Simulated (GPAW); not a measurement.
## Fe chain with an O atom bridging one bond: current against bias, fitted and tested on a withheld row

System: Fe chain with an O atom bridging one bond, 12 Fe and 1 O in the cell. Cell as run: a = 9.000, b = 9.000, c = 27.320 Å, angles 90.0, 90.0, 90.0°, 13 atoms. From the study “A Fe chain with an O atom bridging one bond: relaxation, then transmission at several levels”.

Method: GPAW LCAO, PAW setups; relaxation of the junction within the symmetry of its start, lead ends held; GPAW LCAO, PAW setups; Landauer transmission from Green's functions with principal layers (ASE), zero bias (GPAW 26.7.0). Settings shared by all rows: DZP basis, PBE, grid spacing 0.18 Å, smearing width 0.1 eV, energies (-2, 2, 0.025) eV, broadening 0.0001 eV, 1×1×3 SCF mesh, 17 k-points along the leads, period 6.78 Å, temperature 300 K, collinear spin, starting moments on Fe, summing to 36 μB. The leads kept an estimated spacing and the cell its length, so the junction may be under some tension or compression. The geometry comes from the orbital basis, which tends to overbind, and kept the symmetry of the start, so a structure of lower symmetry may lie lower. The currents use the zero-bias T(E) throughout, which holds only while the bias is small against the distance to the nearest feature. One magnetic start was tried; another order may lie lower.

Current through one cell, from the zero-bias transmission. not self-consistent under bias; the bias window is split evenly.

Computed values, one withheld:

| bias (V) | current (μA) |
| --- | --- |
| 0.1 | 14.0 |
| 0.2 | 28.4 |
| 0.5 | 73.9 |
| 1 | ? |
| 1.5 | 207.4 |
| 2 | 257.6 |

**Question.** Fit the rows given and predict the current at bias = 1 V.

**Law.** With a transmission fixed at zero bias and a window split evenly, the current is odd in the bias: the first term is the conductance and the next ones follow the change of the transmission across the window. In symbols, I = c1 V + c3 V³ + c5 V⁵, with current in μA.

**Fit.** Least squares on 5 rows gives c1 = 147.309, c3 = -3.2038 and c5 = -0.3562.

```
bias (V)  computed     fit  computed − fit
     0.1      14.0   14.73           -0.73
     0.2      28.4   29.44           -1.04
     0.5      73.9   73.24            0.66
     1.5     207.4  207.45           -0.05
       2     257.6  257.59            0.01
```

In this fit the linear term is a conductance of 1.9 G₀ (G₀ = 77.48 μS).

**Prediction.** At bias = 1 V the law predicts 143.75 μA. The computed value is 147.5 μA, 3.75 above the prediction (2.6 % of it). The row lies between fitted rows, so this is an interpolation. The miss is 5.9 times the rms residual of the fit, 0.64.

So the prediction fails: the law follows the fitted rows but not this one.

Measured cost: 6.3 min on 1 thread of Arm Neoverse V1, shared host (GPAW, transmission, PBE, LCAO, spin-polarised, Fe12O, 13 atoms, k-mesh 1×1×3, basis dzp, transverse mesh 1×1).

[Logs are printed without paths, hosts, clocks, repeated set-up lines and the standing remarks that a program may print on its own settings, such as how far it seeks lower states.]

[Hosts, paths, dates, database ids (printed as entryN), source tags and the programs' standing remarks are cut or masked in the printed files.]
